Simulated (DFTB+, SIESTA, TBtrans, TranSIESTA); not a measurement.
# Transport through benzoquinonedithiolate between two C chains (relaxed at zero bias, lead layers held), part 4 of 5

Aim: how much does the transmission of benzoquinonedithiolate between two C chains (relaxed at zero bias, lead layers held) hang on the level of theory? The current runs along the third cell vector; the first and last atoms are layers of the leads.

SIESTA 5.4.2, TranSIESTA 5.4.2, TBtrans 5.4.2, DFTB+ 25.1 with libNEGF and DFTB+ 25.1; PBE, numerical atomic orbitals (DZP), PseudoDojo norm-conserving files converted to PSML; other levels are named step by step (the session's first sound run).

So far, conductance (G₀): step 5 (transmission at zero bias, case PBE, DZP) 0.0297. Also open channels of the lead: step 5 2.00.

**9. Transmission at zero bias, case DFTB, mio**

Level of this step: DFTB with the mio-1-1 Slater-Koster set, self-consistent charges, non-equilibrium Green functions with a Poisson solver (DFTB+).

Changed here: DFTB, mio, on the same geometry. The hoppings are cut so that a layer touches its neighbours alone. The energy range is centred on the contact run's Fermi level.

Input file dftb_in.hsd:

```
Geometry = GenFormat {
  <<< "geo.gen"
}
Transport {
  Device {
    AtomRange = 1 28
    FirstLayerAtoms = 1 7 23
  }
  Contact {
    Id = "source"
    AtomRange = 29 40
    Potential [eV] = 0
    Temperature [K] = 300
  }
  Contact {
    Id = "drain"
    AtomRange = 41 52
    Potential [eV] = 0
    Temperature [K] = 300
  }
  Task = UploadContacts {}
}
Hamiltonian = DFTB {
  SCC = Yes
  SccTolerance = 1e-05
  MaxSccIterations = 250
  Mixer = Broyden {
    MixingParameter = 0.05
  }
  SlaterKosterFiles = Type2FileNames {
    Prefix = "skf/"
    Separator = "-"
    Suffix = ".skf"
  }
  MaxAngularMomentum {
    C = "p"
    S = "d"
    H = "s"
    O = "p"
  }
  TruncateSKRange = {
    SKMaxDistance [Angstrom] = 5.76
    HardCutoff = Yes
  }
  Filling = Fermi {
    Temperature [K] = 300
  }
  Electrostatics = Poisson {
    PoissonBox [Angstrom] = 19.18 14.00 28.25
    MinimalGrid [Angstrom] = 0.5 0.5 0.5
    PoissonAccuracy = 1e-6
    SavePotential = Yes
  }
  Solver = GreensFunction {
    Delta = 1e-05
    ContourPoints = 20 20
    LowestEnergy [eV] = -40.0
    RealAxisStep [eV] = 0.02
    EnclosedPoles = 3
  }
}
Analysis {
  TunnelingAndDos {
    EnergyRange [eV] = -6.9659 -2.9659
    EnergyStep [eV] = 0.025
    Delta = 1e-05
    Region {
      Atoms = 7:22
      Label = "channel"
    }
  }
}
ParserOptions {
  ParserVersion = 14
}
```

Input file geo.gen:

```
52 C
  C S H O
   1 1     5.862193     4.500000     0.640000
   2 1     5.862193     4.500000     1.920000
   3 1     5.862193     4.500000     3.200000
   4 1     5.862193     4.500000     4.480000
   5 1     5.862193     4.500000     5.760000
   6 1     5.862193     4.500000     7.040000
   7 1     5.748912     4.499999     8.396525
   8 1     5.658521     4.499997     9.683265
   9 2     4.698009     4.499995    11.080398
  10 3     7.718759     4.499994    12.343942
  11 1     5.554449     4.499995    12.672541
  12 1     6.874952     4.499995    13.064197
  13 4     3.272815     4.499997    13.392577
  14 1     4.465449     4.499996    13.740945
  15 1     7.258948     4.499996    14.508954
  16 4     8.451563     4.499998    14.857317
  17 1     4.849437     4.499996    15.185697
  18 1     6.169935     4.499997    15.577346
  19 3     4.005629     4.499996    15.905952
  20 2     7.026382     4.499999    17.169497
  21 1     6.065857     4.499999    18.566675
  22 1     5.975476     4.500000    19.853337
  23 1     5.862193     4.500000    21.209898
  24 1     5.862193     4.500000    22.489898
  25 1     5.862193     4.500000    23.769898
  26 1     5.862193     4.500000    25.049898
  27 1     5.862193     4.500000    26.329898
  28 1     5.862193     4.500000    27.609898
  29 1     5.862193     4.500000    -7.040000
  30 1     5.862193     4.500000    -5.760000
  31 1     5.862193     4.500000    -4.480000
  32 1     5.862193     4.500000    -3.200000
  33 1     5.862193     4.500000    -1.920000
  34 1     5.862193     4.500000    -0.640000
  35 1     5.862193     4.500000   -14.720000
  36 1     5.862193     4.500000   -13.440000
  37 1     5.862193     4.500000   -12.160000
  38 1     5.862193     4.500000   -10.880000
  39 1     5.862193     4.500000    -9.600000
  40 1     5.862193     4.500000    -8.320000
  41 1     5.862193     4.500000    28.889898
  42 1     5.862193     4.500000    30.169898
  43 1     5.862193     4.500000    31.449898
  44 1     5.862193     4.500000    32.729898
  45 1     5.862193     4.500000    34.009898
  46 1     5.862193     4.500000    35.289898
  47 1     5.862193     4.500000    36.569898
  48 1     5.862193     4.500000    37.849898
  49 1     5.862193     4.500000    39.129898
  50 1     5.862193     4.500000    40.409898
  51 1     5.862193     4.500000    41.689898
  52 1     5.862193     4.500000    42.969898
```

Launch:

```sh
OMP_NUM_THREADS=2 dftb+ > mio11.v0.out
```

Output:

```text
|  DFTB+ development version (commit: a23bfb2)
[...]
WARNING!
-> Missing Fermi level - required to be set in solver block or read from a contact shift file
[...]
WARNING!
-> Missing Fermi level - required to be set in solver block or read from a contact shift file
[...]
WARNING!
-> Artificially truncating the SK table, this is normally a bad idea!
[...]
(negf_init) CONTACT INFO #1 "source"
[...]
Potential (with built-in):          0.0000000000 H            0.0000 eV
[...]
iSCC Total electronic   Diff electronic      SCC error
   16   -0.51957582E+02   -0.41338480E-04    0.20615809E-04
[...]
Number of cycles executed =  2/ 60
[...]
iSCC Total electronic   Diff electronic      SCC error
   17   -0.51957581E+02    0.11618094E-05    0.20115469E-04
[...]
Number of cycles executed =  2/ 60
[...]
iSCC Total electronic   Diff electronic      SCC error
[...]
18   -0.51957576E+02    0.12319301E-05    0.13162379E-05
[...]
Total Energy:                      -49.5943554318 H        -1349.5311 eV
[...]
CALCULATION OF COHERENT TRANSMISSION: 161 points  parallelized on 1 processes
  contacts:   1  2 current:    0.00000E+00 A
```

Hardware: 2 threads of Intel Xeon Platinum 8375C at 2.90GHz (Ice Lake), shared host.

One spin. Table of transmission by energy, zero at the Fermi level:

| energy (eV) | transmission |
| --- | --- |
| -2.000 | 0.0629 |
| -1.900 | 0.0685 |
| -1.800 | 0.0748 |
| -1.775 | 0.793 |
| -1.700 | 0.339 |
| -1.600 | 0.339 |
| -1.500 | 0.475 |
| -1.400 | 0.814 |
| -1.325 | 1.08 |
| -1.300 | 1.04 |
| -1.200 | 0.525 |
| -1.100 | 0.232 |
| -1.000 | 0.120 |
| -0.900 | 0.0687 |
| -0.800 | 0.0423 |
| -0.700 | 0.0273 |
| -0.600 | 0.0184 |
| -0.500 | 0.0130 |
| -0.400 | 0.00969 |
| -0.300 | 0.00796 |
| -0.200 | 0.00756 |
| -0.100 | 0.00872 |
| 0.000 | 0.0123 |
| 0.100 | 0.0208 |
| 0.200 | 0.0411 |
| 0.300 | 0.0976 |
| 0.400 | 0.299 |
| 0.500 | 0.927 |
| 0.525 | 1.00 |
| 0.600 | 0.654 |
| 0.700 | 0.295 |
| 0.800 | 0.173 |
| 0.900 | 0.122 |
| 1.000 | 0.0976 |
| 1.100 | 0.0851 |
| 1.200 | 0.0793 |
| 1.300 | 0.0781 |
| 1.400 | 0.0806 |
| 1.500 | 0.0870 |
| 1.600 | 0.0983 |
| 1.700 | 0.116 |
| 1.800 | 0.145 |
| 1.900 | 0.191 |
| 2.000 | 0.270 |

The conductance is 0.0129 G0, 0.43 times that of the case PBE, DZP. The thermopower is negative, since T(E) rises through the Fermi level.

**10. The junction as a periodic cell, case GFN1-xTB**

This step: GFN1-xTB Hamiltonian of the periodic cell between leads' self-energies (DFTB+ 25.1).

Changed here: GFN1-xTB, on the same geometry. The periodic cell gives self-consistent charges, from which the Hamiltonian is then written out; one principal layer of the lead was run in the same way.

Input file dftb_in.hsd:

```
Geometry = GenFormat {
  <<< "geo.gen"
}
Hamiltonian = xTB {
  Method = "GFN1-xTB"
  SccTolerance = 1e-06
  MaxSccIterations = 300
  Mixer = Broyden {
    MixingParameter = 0.1
  }
  Filling = Fermi {
    Temperature [K] = 300
  }
  KPointsAndWeights = SupercellFolding {
    1 0 0
    0 1 0
    0 0 2
    0.0 0.0 0.0
  }
}
Options {
  WriteChargesAsText = Yes
}
Analysis {
  MullikenAnalysis = Yes
  PrintForces = Yes
}
ParserOptions {
  ParserVersion = 14
}
```

Input file geo.gen:

```
28 S
  C S H O
   1 1     5.862193     4.500000     0.640000
   2 1     5.862193     4.500000     1.920000
   3 1     5.862193     4.500000     3.200000
   4 1     5.862193     4.500000     4.480000
   5 1     5.862193     4.500000     5.760000
   6 1     5.862193     4.500000     7.040000
   7 1     5.748912     4.499999     8.396525
   8 1     5.658521     4.499997     9.683265
   9 2     4.698009     4.499995    11.080398
  10 3     7.718759     4.499994    12.343942
  11 1     5.554449     4.499995    12.672541
  12 1     6.874952     4.499995    13.064197
  13 4     3.272815     4.499997    13.392577
  14 1     4.465449     4.499996    13.740945
  15 1     7.258948     4.499996    14.508954
  16 4     8.451563     4.499998    14.857317
  17 1     4.849437     4.499996    15.185697
  18 1     6.169935     4.499997    15.577346
  19 3     4.005629     4.499996    15.905952
  20 2     7.026382     4.499999    17.169497
  21 1     6.065857     4.499999    18.566675
  22 1     5.975476     4.500000    19.853337
  23 1     5.862193     4.500000    21.209898
  24 1     5.862193     4.500000    22.489898
  25 1     5.862193     4.500000    23.769898
  26 1     5.862193     4.500000    25.049898
  27 1     5.862193     4.500000    26.329898
  28 1     5.862193     4.500000    27.609898
  0.0 0.0 0.0
  11.724386 0.000000 0.000000
  0.000000 9.000000 0.000000
  0.000000 0.000000 28.249898
```

Launch:

```sh
OMP_NUM_THREADS=2 dftb+ > dftb.out
```

Output:

```text
|  DFTB+ development version (commit: a23bfb2)
[...]
WARNING!
-> Dipole printed for extended system : value printed is not well defined
[...]
Mode:                        Static calculation
Self consistent charges:     Yes
SCC-tolerance:                 0.100000E-05
Max. scc iterations:                    300
[...]
Electronic solver:           Relatively robust
Mixer:                       Broyden mixer
[...]
-> parametrization:          GFN1-xTB
-> repulsion:                Yes
-> dispersion:               Yes
-> halogen bonding:          Yes
-> electrostatics:           Yes
   -> isotropic:             Yes
   -> anisotropic:           No
   -> third-order:           Yes
[...]
Included shells:             C:  s, p
                             S:  s, p, d
                             H:  s, s2
                             O:  s, p
[...]
***  Geometry step: 0
 iSCC Total electronic   Diff electronic      SCC error
    1   -0.64520937E+02    0.00000000E+00    0.14033892E+01
    2   -0.64691826E+02   -0.64520937E+02    0.11727064E+01
    3   -0.59770067E+02   -0.17088907E+00    0.29018662E+01
    4   -0.59664752E+02    0.49217591E+01    0.29390329E+01
    5   -0.62076266E+02    0.10531500E+00    0.10862065E+01
    6   -0.61464020E+02   -0.24115136E+01    0.10578125E+01
    7   -0.63216338E+02    0.61224609E+00    0.10486001E+01
    8   -0.64158632E+02   -0.17523178E+01    0.93956489E+00
    9   -0.64375187E+02   -0.94229464E+00    0.71560573E+00
   10   -0.64413753E+02   -0.21655464E+00    0.69356527E+00
   11   -0.64488905E+02   -0.38565872E-01    0.66518597E+00
   12   -0.64581758E+02   -0.75152009E-01    0.59317643E+00
   13   -0.64580649E+02   -0.92853026E-01    0.59382173E+00
   14   -0.64920167E+02    0.11085600E-02    0.36005747E+00
   15   -0.64767867E+02   -0.33951826E+00    0.46040129E+00
   16   -0.64633261E+02    0.15230022E+00    0.50408626E+00
   17   -0.64776690E+02    0.13460626E+00    0.42076382E+00
   18   -0.64643663E+02   -0.14342889E+00    0.42497543E+00
   19   -0.64972236E+02    0.13302660E+00    0.51148786E-01
[...]
20   -0.64970264E+02   -0.32857287E+00    0.68852823E-01
   21   -0.64970724E+02    0.19719807E-02    0.71479736E-01
   22   -0.64969768E+02   -0.46020854E-03    0.88953499E-01
   23   -0.64970018E+02    0.95640375E-03    0.85255053E-01
   24   -0.64971217E+02   -0.25037712E-03    0.59652707E-01
   25   -0.64968438E+02   -0.11985467E-02    0.73181475E-01
   26   -0.64967659E+02    0.27792356E-02    0.70451215E-01
   27   -0.64969573E+02    0.77863972E-03    0.43529153E-01
   28   -0.64970104E+02   -0.19135586E-02    0.27928725E-01
   29   -0.64970610E+02   -0.53172870E-03    0.29949771E-01
   30   -0.64971256E+02   -0.50561360E-03    0.27602430E-01
   31   -0.64971782E+02   -0.64590148E-03    0.23346466E-01
   32   -0.64972073E+02   -0.52586223E-03    0.20595162E-01
   33   -0.64972393E+02   -0.29167835E-03    0.18048403E-01
   34   -0.64972849E+02   -0.31998767E-03    0.13709689E-01
   35   -0.64973161E+02   -0.45568749E-03    0.96652089E-02
   36   -0.64973327E+02   -0.31224215E-03    0.66222591E-02
   37   -0.64973417E+02   -0.16623048E-03    0.42002709E-02
   38   -0.64973463E+02   -0.89732671E-04    0.21353267E-02
   39   -0.64973479E+02   -0.45926756E-04    0.20303255E-03
[...]
40   -0.64973479E+02   -0.16255422E-04    0.23223922E-03
   41   -0.64973479E+02    0.21463811E-06    0.16944639E-03
   42   -0.64973479E+02   -0.26904000E-06    0.59513976E-04
   43   -0.64973479E+02   -0.14198875E-07    0.34350459E-04
   44   -0.64973479E+02    0.20828566E-08    0.77910296E-05
   45   -0.64973479E+02    0.61069727E-08    0.46361370E-05
   46   -0.64973479E+02   -0.45234572E-09    0.19169153E-05
   47   -0.64973479E+02    0.13504575E-09    0.15046762E-05
[...]
48   -0.64973479E+02    0.12713031E-09    0.87415638E-06
Total Energy:                      -63.8097124173 H        -1736.3506 eV
Extrapolated to 0K:                -63.8097148547 H        -1736.3507 eV
Total Mermin free energy:          -63.8097172921 H        -1736.3508 eV
```

Numbers from this step:

- Fermi energy: -10.52 eV

**11. T(E) at 0 V, case GFN1-xTB**

Input file run.py:

```python
import json, re
import numpy as np
from numpy.linalg import inv, eigh, eigvalsh

Ha = 27.211386
n_lead, slices = 6, [0, 6, 22]      # atoms of a principal layer; first atom of each slice of the device
order = list(range(28))      # atoms of the device by height
energies = np.arange(-2.0125, 2.0125 + 1e-9, 0.025)
eta, temperature, mesh, align = 0.0001, 300, (1, 1), True


def read(path):
    """Blocks (atom, neighbour, cell, matrix) of hamreal1.dat or overreal.dat."""
    words = re.sub(r'#.*', '', open(path).read()).split()
    n = int(words[0])
    norb = [int(w) for w in words[3:1 + 3 * n:3]]
    blocks, i = [], 1 + 3 * n
    while i < len(words):
        a, b, cell = int(words[i]) - 1, int(words[i + 2]) - 1, [int(w) for w in words[i + 3:i + 6]]
        m = np.array(words[i + 6:i + 6 + norb[a] * norb[b]], float).reshape(norb[a], norb[b])
        blocks.append((a, b, cell, m))
        i += 6 + m.size
    return np.r_[0, np.cumsum(norb)], blocks


def matrix(data, k, R):
    """The block between cell 0 and cell R along the current, at wave vector k across it."""
    at, blocks = data
    M = np.zeros((at[-1], at[-1]), complex)
    for a, b, c, m in blocks:
        phase = np.exp(2j * np.pi * (k[0] * c[0] + k[1] * c[1]))
        if c[2] == R:
            M[at[a]:at[a + 1], at[b]:at[b + 1]] += m * phase
        if c[2] == -R and a != b:      # a pair of unlike atoms is listed once
            M[at[b]:at[b + 1], at[a]:at[a + 1]] += m.T * phase.conjugate()
    return M


def fermi_level(folder):
    return float(re.search(r'Fermi level:.*H +(\S+) eV', open(folder + '/detailed.out').read())[1])


def surface(a0, a1):
    es, e, a, b = a0.copy(), a0.copy(), a1[0].copy(), a1[1].copy()
    for _ in range(200):
        g = inv(e)
        ag, bg = a @ g, b @ g
        es, e = es - ag @ b, e - ag @ b - bg @ a
        a, b = -ag @ a, -bg @ b
        if abs(a).max() < 1e-11:
            break
    return inv(es)


files = {f: [read(f'{f}/{x}') for x in ('hamreal1.dat', 'overreal.dat')] for f in ('lead', 'device')}
fermi = fermi_level('device')
at = files['device'][0][0]
cut = [np.concatenate([np.arange(at[a], at[a + 1]) for a in order[i:j]]) for i, j in zip(slices, slices[1:] + [len(order)])]
points = [(i, j) for i in range(mesh[0]) for j in range(mesh[1]) if (i, j) <= (-i % mesh[0], -j % mesh[1])]
weights = [(1 if (i, j) == (-i % mesh[0], -j % mesh[1]) else 2) / (mesh[0] * mesh[1]) for i, j in points]
T, N, top, tail, dropped = np.zeros(len(energies)), np.zeros(len(energies)), np.zeros((3, len(energies))), 0.0, 0.0
for (i, j), w in zip(points, weights):
    k = (i / mesh[0], j / mesh[1])
    H, S = Ha * matrix(files['device'][0], k, 0), matrix(files['device'][1], k, 0)
    (H0, H1, H2), (S0, S1) = [Ha * matrix(files['lead'][0], k, R) for R in range(3)], [matrix(files['lead'][1], k, R) for R in range(2)]
    n = len(H0)
    shift = np.mean(np.diag(H)[:n] - np.diag(H0)).real if align else fermi - fermi_level('lead')
    H0, H1, zero = H0 + shift * S0, H1 + shift * S1, fermi_level('lead') + shift
    tail = max(tail, abs(H2).max())
    dropped = max([dropped] + [abs(H[np.ix_(a, b)]).max() for a, b in zip(cut, cut[2:])])
    for m, e in enumerate(energies):
        z = zero + e + 1j * eta
        a0, up, down = z * S0 - H0, z * S1 - H1, z * S1.conj().T - H1.conj().T
        sl, sr = down @ surface(a0, (down, up)) @ up, up @ surface(a0, (up, down)) @ down
        gl, gr = 1j * (sl - sl.conj().T), 1j * (sr - sr.conj().T)
        A = (zero + e) * S - H
        g = g1 = inv(A[np.ix_(cut[0], cut[0])] - sl)
        for a, b in zip(cut, cut[1:]):
            v = A[np.ix_(a, b)]
            g = inv(A[np.ix_(b, b)] - v.conj().T @ g @ v - (sr if b is cut[-1] else 0))
            g1 = -g1 @ v @ g
        x, u = eigh(gl)
        root = u * np.sqrt(x.clip(0))
        t = eigvalsh(root.conj().T @ g1 @ gr @ g1.conj().T @ root)[::-1].clip(0)
        bulk = inv(a0 - sl - sr)
        T[m] += w * t.sum()
        N[m] += w * np.trace(gl @ bulk @ gr @ bulk.conj().T).real
        top[:, m] += w * t[:3]

print(f'orbitals: device {at[-1]}, principal layer {n}; slices {len(cut)}; k points {len(points)}')
print(f'Fermi level of the device cell {fermi:.4f} eV; shift of the lead {shift:.4f} eV; zero of energy (Fermi level of the lead) {zero:.4f} eV')
print(f'largest element left out: past the next layer of the lead {tail:.1e} eV, between slices {dropped:.1e} eV')
print('  E-E_F (eV)   T (one spin)   channels   three largest eigenchannels')
for row in zip(energies, T, N, *top):
    print('%10.3f  %12.4e  %9.4f  %10.3e %10.3e %10.3e' % row)
kT = 8.617333e-5 * temperature
fine = np.linspace(energies[0], energies[-1], 6001)
y = np.exp(np.interp(fine, energies, np.log(T + 1e-30)))
f = 1 / (1 + np.exp(np.clip(fine / kT, -200, 200)))
G = np.trapezoid(y * f * (1 - f) / kT, fine)
seebeck = -np.trapezoid(y * f * (1 - f) / kT * fine, fine) / (G * temperature) * 1e6
print(f'conductance at {temperature} K: {G:.5g} G0 a cell; thermopower {seebeck:.4g} uV/K')
json.dump(dict(E=energies.tolist(), T=T.tolist(), N=N.tolist(), top=top.tolist(), G=G, seebeck=seebeck, tail=tail, dropped=dropped,
               shift=shift, orbitals=int(at[-1]), lead=n), open('result.json', 'w'))
```

device/dftb_in.hsd, as its differences from dftb_in.hsd of step 10:

```diff
@@ -19,9 +19,7 @@
   }
+  ReadInitialCharges = Yes
 }
 Options {
-  WriteChargesAsText = Yes
-}
-Analysis {
-  MullikenAnalysis = Yes
-  PrintForces = Yes
+  ReadChargesAsText = Yes
+  WriteRealHS = Yes
 }
```

Launch:

```sh
(cd lead && OMP_NUM_THREADS=2 dftb+ > dump.out)
(cd device && OMP_NUM_THREADS=2 dftb+ > dump.out)
OMP_NUM_THREADS=1 python run.py
```

Output:

```text
orbitals: device 118, principal layer 24; slices 3; k points 1
Fermi level of the device cell -10.5157 eV; shift of the lead -0.2045 eV; zero of energy (Fermi level of the lead) -10.3588 eV
largest element left out: past the next layer of the lead 5.6e-10 eV, between slices 0.0e+00 eV
  E-E_F (eV)   T (one spin)   channels   three largest eigenchannels
    -2.013    3.7480e-01     1.9995   2.125e-01  1.623e-01  1.334e-17
    -1.988    4.0386e-01     1.9995   2.126e-01  1.913e-01  3.026e-18
    -1.963    4.4103e-01     1.9995   2.287e-01  2.123e-01  2.496e-22
    -1.938    4.8950e-01     1.9995   2.779e-01  2.116e-01  1.351e-23
    -1.913    5.5375e-01     1.9995   3.434e-01  2.103e-01  1.735e-17
[... further lines left out ...]
     1.912    7.4110e-02     1.9997   7.298e-02  1.128e-03  3.828e-18
     1.937    8.0673e-02     1.9997   7.954e-02  1.136e-03  8.155e-23
     1.962    8.8270e-02     1.9997   8.713e-02  1.144e-03  3.131e-19
     1.987    9.7117e-02     1.9997   9.597e-02  1.152e-03  8.085e-25
     2.012    1.0749e-01     1.9997   1.063e-01  1.161e-03  2.520e-17
conductance at 300 K: 0.34369 G0 a cell; thermopower -83.67 uV/K
```

One spin. The transmission by energy, zero at the Fermi level:

| energy (eV) | transmission |
| --- | --- |
| -1.988 | 0.404 |
| -1.812 | 1.05 |
| -1.762 | 1.18 |
| -1.613 | 0.386 |
| -1.413 | 0.121 |
| -1.212 | 0.0427 |
| -1.012 | 0.0146 |
| -0.812 | 0.00576 |
| -0.613 | 0.00491 |
| -0.412 | 0.0106 |
| -0.212 | 0.0360 |
| -0.013 | 0.246 |
| 0.113 | 1.00 |
| 0.212 | 0.417 |
| 0.412 | 0.0908 |
| 0.613 | 0.0445 |
| 0.812 | 0.0308 |
| 0.988 | 0.0263 |
| 1.212 | 0.0254 |
| 1.413 | 0.0283 |
| 1.613 | 0.0363 |
| 1.788 | 0.0518 |
| 1.988 | 0.0971 |

The conductance is 0.344 G0, 12 times that of the case PBE, DZP. That is a thermal mean; T at the Fermi level itself gives 0.295 G0. At the Fermi level one eigenchannel carries it, with T = 0.29. The thermopower is negative, since T(E) rises through the Fermi level. By hand: Mott's formula S = −(π²k²T/3e) d ln T/dE has the factor 7.33 µV/K × eV at 300 K; T(−0.05 eV) = 0.1583 and T(+0.05 eV) = 0.5867 give a slope of 13.1 per eV and S ≈ -96.0 µV/K, against -83.7 from the full integral. After the lead is lined up with the cell's end layer, its Fermi level lies 0.16 eV from the cell's own, so the levels' place against the Fermi level is uncertain by about as much.

At the Fermi level the transmission is 0.295.

[end of part 4 of 5]

[Logs are printed without paths, hosts, clocks, repeated set-up lines and the standing remarks that a program may print on its own settings, such as how far it seeks lower states.]

[Hosts, paths, dates, database ids (printed as entryN), source tags and the programs' standing remarks are cut or masked in the printed files.]

[The hand estimate by Mott's formula is printed only where it lies within 25 % of the full integral.]
